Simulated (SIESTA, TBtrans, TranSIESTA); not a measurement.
# Transport through 11 atomic layers of Si(001), Si-terminated, between Al(100) leads (relaxed at zero bias, lead layers held), part 2 of 4

Aim: how much does the transmission of 11 atomic layers of Si(001), Si-terminated, between Al(100) leads (relaxed at zero bias, lead layers held) hang on the level of theory, and what does each level cost? The current runs along the third cell vector; the first and last atoms are layers of the leads.

SIESTA 5.4.2, TranSIESTA 5.4.2 and TBtrans 5.4.2; PBE, numerical atomic orbitals (DZP), PseudoDojo norm-conserving files converted to PSML; other levels are named step by step (the session's first sound run).

So far. Step 2 (Relaxation with the leads held): The path lists 8 of the run's 9 geometries; the energy of the last one is missing from the table. From the first geometry to the last the energy changes by -1.03 eV. Step 3 (One principal layer of the lead): SIESTA lists orbital radii in bohr. The longest on the lead's atoms, 7.97 bohr, is 4.22 Å, so two such orbitals overlap up to 8.43 Å; the nearest atoms of layers two apart are 10.30 Å apart.

## Step 4: The junction at zero bias

This step: PBE, numerical atomic orbitals (DZP), PseudoDojo norm-conserving files converted to PSML; open system by non-equilibrium Green functions (TranSIESTA 5.4.2).

System of this step: 11 atomic layers of Si(001), Si-terminated, between Al(100) leads as built, then relaxed. The cell holds 37 atoms: 26 Al and 11 Si. Cell: a = 4.040 Å, b = 4.040 Å, c = 39.959 Å, α = 90.0°, β = 90.0°, γ = 90.0°. Regions: left electrode layer, 8 atoms (8 Al); scattering region, 21 atoms (10 Al and 11 Si); right electrode layer, 8 atoms (8 Al). The structure's axis is c.

The scattering region is made self-consistent with the leads attached; the density comes from a contour in the complex plane, and the charge is free to flow in or out.

Contents of DEV.fdf:

```
SystemLabel DEV
NumberOfAtoms 37
NumberOfSpecies 2
%block ChemicalSpeciesLabel
  1 13 Al
  2 14 Si
%endblock ChemicalSpeciesLabel
LatticeConstant 1.0 Ang
%block LatticeVectors
  4.040000 0.000000 0.000000
  0.000000 4.040000 0.000000
  0.000000 0.000000 39.959286
%endblock LatticeVectors
AtomicCoordinatesFormat Ang
%block AtomicCoordinatesAndAtomicSpecies
  0.000000 0.000000 1.010000 1
  2.020000 2.020000 1.010000 1
  2.020000 0.000000 3.030000 1
  0.000000 2.020000 3.030000 1
  0.000000 0.000000 5.050000 1
  2.020000 2.020000 5.050000 1
  2.020000 0.000000 7.070000 1
  0.000000 2.020000 7.070000 1
  0.000000 0.000000 8.937206 1
  2.020000 2.020000 9.034995 1
  2.020000 0.000000 10.894700 1
  0.000000 2.020000 10.996554 1
  0.000000 0.000000 12.573958 2
  2.020000 0.000000 13.850540 2
  2.020000 2.020000 15.120560 2
  0.000000 2.020000 16.401065 2
  0.000000 0.000000 17.687653 2
  2.020000 0.000000 18.969714 2
  2.020000 2.020000 20.251693 2
  0.000000 2.020000 21.538147 2
  0.000000 0.000000 22.818773 2
  2.020000 0.000000 24.089520 2
  2.020000 2.020000 25.367632 2
  2.020000 0.000000 27.046641 1
  0.000000 2.020000 26.945319 1
  0.000000 0.000000 28.913226 1
  2.020000 2.020000 29.014100 1
  2.020000 0.000000 30.896952 1
  0.000000 2.020000 30.926674 1
  0.000000 0.000000 32.889286 1
  2.020000 2.020000 32.889286 1
  2.020000 0.000000 34.909286 1
  0.000000 2.020000 34.909286 1
  0.000000 0.000000 36.929286 1
  2.020000 2.020000 36.929286 1
  2.020000 0.000000 38.949286 1
  0.000000 2.020000 38.949286 1
%endblock AtomicCoordinatesAndAtomicSpecies
XC.Functional GGA
XC.Authors PBE
PAO.BasisSize DZP
PAO.EnergyShift 0.01 Ry
PAO.SplitNorm 0.15
Mesh.Cutoff 250 Ry
ElectronicTemperature 300 K
Spin non-polarized
MaxSCFIterations 200
SCF.MustConverge true
SCF.DM.Tolerance 0.002
SCF.H.Tolerance 0.03 eV
TS.SCF.DM.Tolerance 0.0001
TS.SCF.H.Tolerance 2.205e-04 Ry
SCF.Mixer.Method Pulay
SCF.Mixer.Weight 0.05
SCF.Mixer.History 10
WriteMullikenPop 1
%block kgrid.MonkhorstPack
  6 0 0 0.0
  0 6 0 0.0
  0 0 2 0.0
%endblock kgrid.MonkhorstPack
%block TS.Elecs
  Left
  Right
%endblock TS.Elecs
%block TS.Elec.Left
  HS ELEC.TSHS
  DM-init bulk
  chemical-potential Left
  semi-inf-direction -A3
  electrode-position 1
  bulk true
  Eta 0.0001 eV
  Out-of-core true
  tbt.Out-of-core false
%endblock TS.Elec.Left
%block TS.Elec.Right
  HS ELEC.TSHS
  DM-init bulk
  chemical-potential Right
  semi-inf-direction +A3
  electrode-position end -1
  bulk true
  Eta 0.0001 eV
  Out-of-core true
  tbt.Out-of-core false
%endblock TS.Elec.Right
%block TS.ChemPots
  Left
  Right
%endblock TS.ChemPots
%block TS.ChemPot.Left
  mu V/2
  contour.eq
    begin
      C-Left
      T-Left
    end
%endblock TS.ChemPot.Left
%block TS.Contour.C-Left
  part circle
  from -30.0 eV + V/2 to -10 kT + V/2
  points 25
  method g-legendre
%endblock TS.Contour.C-Left
%block TS.Contour.T-Left
  part tail
  from prev to inf
  points 10
  method g-fermi
%endblock TS.Contour.T-Left
%block TS.ChemPot.Right
  mu -V/2
  contour.eq
    begin
      C-Right
      T-Right
    end
%endblock TS.ChemPot.Right
%block TS.Contour.C-Right
  part circle
  from -30.0 eV - V/2 to -10 kT - V/2
  points 25
  method g-legendre
%endblock TS.Contour.C-Right
%block TS.Contour.T-Right
  part tail
  from prev to inf
  points 10
  method g-fermi
%endblock TS.Contour.T-Right
TS.Elecs.Neglect.Principal true
TS.Contours.Eq.Pole 2.5 eV
%block TS.Contours.nEq
  neq
%endblock TS.Contours.nEq
%block TS.Contour.nEq.neq
  part line
  from -|V|/2 - 5 kT to |V|/2 + 5 kT
  delta 0.02 eV
  method mid-rule
%endblock TS.Contour.nEq.neq
Diag.ParallelOverK true
SaveElectrostaticPotential true
DM.UseSaveDM true
SolutionMethod transiesta
TS.Voltage 0 eV
TS.SCF.dQ.Converge false
TS.Contours.nEq.Eta 0.005 eV
```

Command:

```
OMP_NUM_THREADS=1 mpirun -n 4 siesta DEV.fdf > dzp.scf0.out
```

The program printed:

```text
[set-up: chosen lines alone; mixer, timer, moment and ruler lines and repeats of a warning are left out throughout]
                           *  WELCOME TO SIESTA  *
reinit: Reading from file DEV.fdf
reinit: System Label: DEV
# WARNING: This information might be incomplete!
siesta: System type = bulk
initatomlists: Number of atoms, orbitals, and projectors:     37   481   666
redata: Spin configuration                          = none
redata: Mesh Cutoff                                 =   250.0000 Ry
redata: Max. number of SCF Iter                     =      200
Total number of electrons:   122.000000
siesta: k-grid: Number of k-points = 46
Electrode: Left has very few k-points in the semi-infinite direction, at least 20 is recommended.
ts: Voltage                                         =    0.0000 Volts
ts: Electronic temperature                          =  300.000000 K
ts: Solution method                                 =    BTD
ts:           >> Electrodes <<
ts: >> Left
ts:   Semi-infinite direction for electrode         = negative wrt. E3
ts:   Chemical shift                                =    0.000000 eV
ts:   Electronic temperature                        =  300.000000 K
ts:   Bulk H, S in electrode region                 =    T
ts: >> Right
ts:   Semi-infinite direction for electrode         = positive wrt. E3
ts:   Chemical shift                                =    0.000000 eV
ts:   Electronic temperature                        =  300.000000 K
ts:   Bulk H, S in electrode region                 =    T
ts:            >> Residual contour <<
ts:    Number of poles                              =   16
ts:          >> Equilibrium contour <<
 Left principal cell is perfect!
 Right principal cell is perfect!
Attempting to read DM, EDM from TSDE file... Failed...
Attempting to read DM from file... Failed...
transiesta: Initialization run using siesta
InitMesh: MESH = 40 x 40 x 384 = 614400
InitMesh: Mesh cutoff (required, used) =   250.000   255.228 Ry
[...]
iscf     Eharris(eV)        E_KS(eV)     FreeEng(eV)     dDmax    Ef(eV) dHmax(eV)
   scf:    1    -2795.617539    -2892.401322    -2892.426278  1.758075 -4.579637 35.506517
   scf:    2    -2406.903783    -2756.976859    -2756.999188  0.042371 -5.247230153.371609
   scf:    3    -2912.488362    -2900.464080    -2900.491728  0.029049 -4.657376  5.815206
   scf:    4    -2900.259270    -2900.659225    -2900.686378  0.004920 -4.662459  4.006441
   scf:    5    -2900.666718    -2900.726577    -2900.753762  0.001414 -4.665474  3.366628
   scf:    6    -2900.840107    -2900.806478    -2900.833908  0.004092 -4.704931  0.554611
   scf:    7    -2900.836037    -2900.822153    -2900.849626  0.003197 -4.723300  0.593500
   scf:    8    -2900.843722    -2900.833365    -2900.860876  0.002882 -4.739350  0.623710
   scf:    9    -2900.862925    -2900.849375    -2900.876947  0.006168 -4.776596  0.892940
   scf:   10    -2900.858015    -2900.860766    -2900.888435  0.011467 -4.867858  0.650986
   scf:   11    -2900.794750    -2900.845441    -2900.872956  0.002260 -4.881005  1.937290
   scf:   12    -2900.869605    -2900.859877    -2900.887421  0.001571 -4.894704  1.016308
   scf:   13    -2900.865760    -2900.865421    -2900.892974  0.000761 -4.902467  0.021986
SCF Convergence by DM+H criterion
max |DM_out - DM_in|         :     0.0007612888
max |H_out - H_in|      (eV) :     0.0219863005
SCF cycle converged after 13 iterations
[...]
*  WELCOME TO TRANSIESTA  *
[...]
transiesta: Initializing bulk DM in electrodes.
[...]
transiesta: Charge distribution, target =    122.00000
Total charge                  [Q]  :    122.17512
Device                        [D]  :     71.46207
Left                          [E1] :    21.60762
Left                 / device [C1] :     2.59808
Right                         [E2] :    21.60762
Right                / device [C2] :     2.50736
Other                         [O]  :      2.39238
Excess charge                [dQ]  :  1.75124E-01
ts-q:         D        E1        C1        E2        C2         dQ
ts-q:    74.345    21.608     2.298    21.608     2.558  0.281E+01
[...]
iscf     Eharris(eV)        E_KS(eV)     FreeEng(eV)     dDmax    Ef(eV) dHmax(eV)
ts-scf:    1    -3396.853637    -3410.527228    -3410.527228  0.641484 -4.902467 38.914470
ts-q:   211.697    21.608  -267.123    21.608     0.563 -0.131E+03
ts-scf:    2   827909.485811   288159.653081   288159.653081613.407774 -4.902467**********
ts-q:   167.012    21.608    -1.551    21.608  -181.584 -0.925E+02
ts-scf:    3   630370.300597   140367.368233   140367.368233610.874182 -4.902467**********
ts-q:    75.682    21.608     2.112    21.608     2.543  0.394E+01
ts-scf:    4    -1823.921612    -3410.719152    -3410.719152133.645540 -4.902467 33.053574
ts-q:    74.444    21.608     1.543    21.608     1.892  0.149E+01
ts-scf:    5    -3422.591047    -3420.675681    -3420.675681  0.287220 -4.902467 17.116163
[... further lines left out ...]
ts-q:    71.991    21.608     2.077    21.608     2.322 -0.289E-02
ts-scf:   30    -3417.307467    -3417.671833    -3417.671833  0.006837 -4.902467  0.385809
ts-q:    71.996    21.608     2.072    21.608     2.321 -0.448E-02
ts-scf:   31    -3417.624931    -3417.648704    -3417.648704  0.002331 -4.902467  0.385171
ts-q:    71.994    21.608     2.059    21.608     2.320 -0.193E-01
ts-scf:   32    -3417.316865    -3417.487322    -3417.487322  0.004488 -4.902467  0.062009
ts-q:    71.999    21.608     2.059    21.608     2.319 -0.153E-01
ts-scf:   33    -3417.570536    -3417.528340    -3417.528340  0.001648 -4.902467  0.067189
ts-q:    71.998    21.608     2.058    21.608     2.319 -0.172E-01
ts-scf:   34    -3417.487442    -3417.508267    -3417.508267  0.000495 -4.902467  0.009719
ts-q:    71.998    21.608     2.057    21.608     2.319 -0.182E-01
ts-scf:   35    -3417.486959    -3417.497818    -3417.497818  0.000548 -4.902467  0.027288
ts-q:    71.998    21.608     2.057    21.608     2.320 -0.177E-01
ts-scf:   36    -3417.510717    -3417.504171    -3417.504171  0.000106 -4.902467  0.021347
ts-q:    71.998    21.608     2.057    21.608     2.320 -0.174E-01
ts-scf:   37    -3417.511920    -3417.507996    -3417.507996  0.000202 -4.902467  0.015404
ts-q:    72.000    21.608     2.057    21.608     2.320 -0.158E-01
ts-scf:   38    -3417.544486    -3417.525948    -3417.525948  0.000665 -4.902467  0.025158
ts-q:    72.000    21.608     2.057    21.608     2.319 -0.163E-01
ts-scf:   39    -3417.515395    -3417.520765    -3417.520765  0.000205 -4.902467  0.013833
ts-q:    72.001    21.608     2.056    21.608     2.319 -0.168E-01
ts-scf:   40    -3417.507277    -3417.514120    -3417.514120  0.000352 -4.902467  0.001946
ts-q:    72.001    21.608     2.056    21.608     2.319 -0.168E-01
ts-scf:   41    -3417.512857    -3417.513499    -3417.513499  0.000060 -4.902467  0.002024
SCF Convergence by DM+H criterion
max |DM_out - DM_in|         :     0.0000597458
max |H_out - H_in|      (eV) :     0.0020235965
     Q(TS) - Q(dev)          :    -0.0168376119
SCF cycle converged after 41 iterations
[...]
siesta: E_KS(eV) =            -2902.2899
[...]
Max    0.704661    constrained
[...]
Max    0.704661    constrained
[...]
transiesta: Charge distribution, target =    122.00000
Total charge                  [Q]  :    121.98316
Device                        [D]  :     72.00064
Left                          [E1] :    21.60762
Left                 / device [C1] :     2.05551
Right                         [E2] :    21.60762
Right                / device [C2] :     2.31939
Other                         [O]  :      2.39238
Excess charge                [dQ]  : -1.68376E-02
[...]
siesta: Final energy (eV):
siesta:  Band Struct. =   -1181.570576
siesta:       Kinetic =    1054.004005
siesta:       Hartree =      76.805657
siesta:         Edftu =       0.000000
siesta:       Eso     =       0.000000
siesta:    Ext. field =       0.000000
siesta:         Exch. =   -1058.568737
siesta:         Corr. =    -168.566889
siesta:     Bulk bias =       0.000000
siesta:   Exch.-corr. =   -1227.135626
siesta:  Ion-electron =   -1140.235308
siesta:       Ion-ion =   -1665.728657
siesta:       Ekinion =       0.000000
siesta: D3 dispersion =       0.000000
siesta:         Total =   -2902.289929
ts:         E-dN  =       0.000000
ts:     Band Stru =    -757.875624
ts:       Kinetic =     699.022960
ts:      Ion-elec =   -1300.477833
ts:         Total =   -3417.513499
siesta:         Fermi =      -4.902467
[...]
WARNING: BASIS_ENTHALPY and BASIS_HARRIS_ENTHALPY files are deprecated. They will be removed in future releases.
[...]
Job completed
Job completed
```

The job ended after 7.1 min (4 MPI ranks of Arm Neoverse V2, shared host; peak memory 1.7 GiB).

Numbers from this step:

```
orbitals                         : 481
excess charge of the open region : -0.0168 e
```

The open region is not held to a fixed charge; it ends 0.017 electron under neutrality, which is small.

[end of part 2 of 4]

[Logs are printed without paths, hosts, clocks, repeated set-up lines and the standing remarks that a program may print on its own settings, such as how far it seeks lower states.]

[Hosts, paths, dates, database ids (printed as entryN), source tags and the programs' standing remarks are cut or masked in the printed files.]

[The hand estimate by Mott's formula is printed only where it lies within 25 % of the full integral.]
